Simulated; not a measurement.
Computed results, one entry a study.

## Simulated STM of Pd(322)

The cell holds 20 atoms: 20 Pd. Cell: a = 2.751 Å, b = 11.341 Å, c = 25.963 Å, α = 90.0°, β = 90.0°, γ = 90.0°. Vacuum lies along c.

```yaml
method: plane-wave DFT, PBE, built-in PAW; Tersoff-Hamann images (and 3 further levels or steps)
program: unnamed code
settings_of_one_run: cutoff 420 eV, 22×6×1 k-mesh, Fermi-Dirac occupations, smearing width 0.05 eV, surface Pd(322), biases (-0.1, -0.5, -1, 0.1, 0.5, 1) V, heights (2.5, 4) Å, PAW set soft 2
cost: 6 runs, 26 min in all on 4 threads of Intel Xeon Platinum 8488C (Sapphire Rapids), shared host (the runs of this entry)
notes: The program’s warnings: xc potential rough in thin density. Windows of 0.1 eV or less hold few states of the mesh, so their images are sensitive to sampling. The in-plane cell was held at the value typed in, not relaxed. Spin-orbit coupling is left out, which matters for the bands of elements this heavy.
work_function: 5.11 eV
filled_states_sample_bias_minus_0p1_v_setpoint_the_mean_density_at_4_a: corrugation 1.3 Å, highest over Pd
filled_states_sample_bias_minus_0p5_v_setpoint_the_mean_density_at_4_a: corrugation 1.3 Å, highest over Pd
filled_states_sample_bias_minus_1_v_setpoint_the_mean_density_at_4_a: corrugation 1.2 Å, highest over Pd
empty_states_sample_bias_plus_0p1_v_setpoint_the_mean_density_at_4_a: corrugation 1.4 Å, highest over Pd
empty_states_sample_bias_plus_0p5_v_setpoint_the_mean_density_at_4_a: corrugation 1.2 Å, highest over Pd
empty_states_sample_bias_plus_1_v_setpoint_the_mean_density_at_2p5_a: corrugation 1.4 Å, highest over Pd
empty_states_sample_bias_plus_1_v_setpoint_the_mean_density_at_4_a: corrugation 1.1 Å, highest over Pd
```

The bright spots lie over Pd in the filled states and over Pd in the empty states, with corrugations from 1.1 to 1.4 Å. Between 3 and 5 Å the density falls as exp(−2κz) with κ from 1.13 to 1.29 Å⁻¹, so the current drops by a factor of 9.6 to 13 per ångström.

[Logs are printed without paths, hosts, clocks, repeated set-up lines and the standing remarks that a program may print on its own settings, such as how far it seeks lower states.]

[Hosts, paths, dates, database ids (printed as entryN), source tags and the programs' standing remarks are cut or masked in the printed files.]
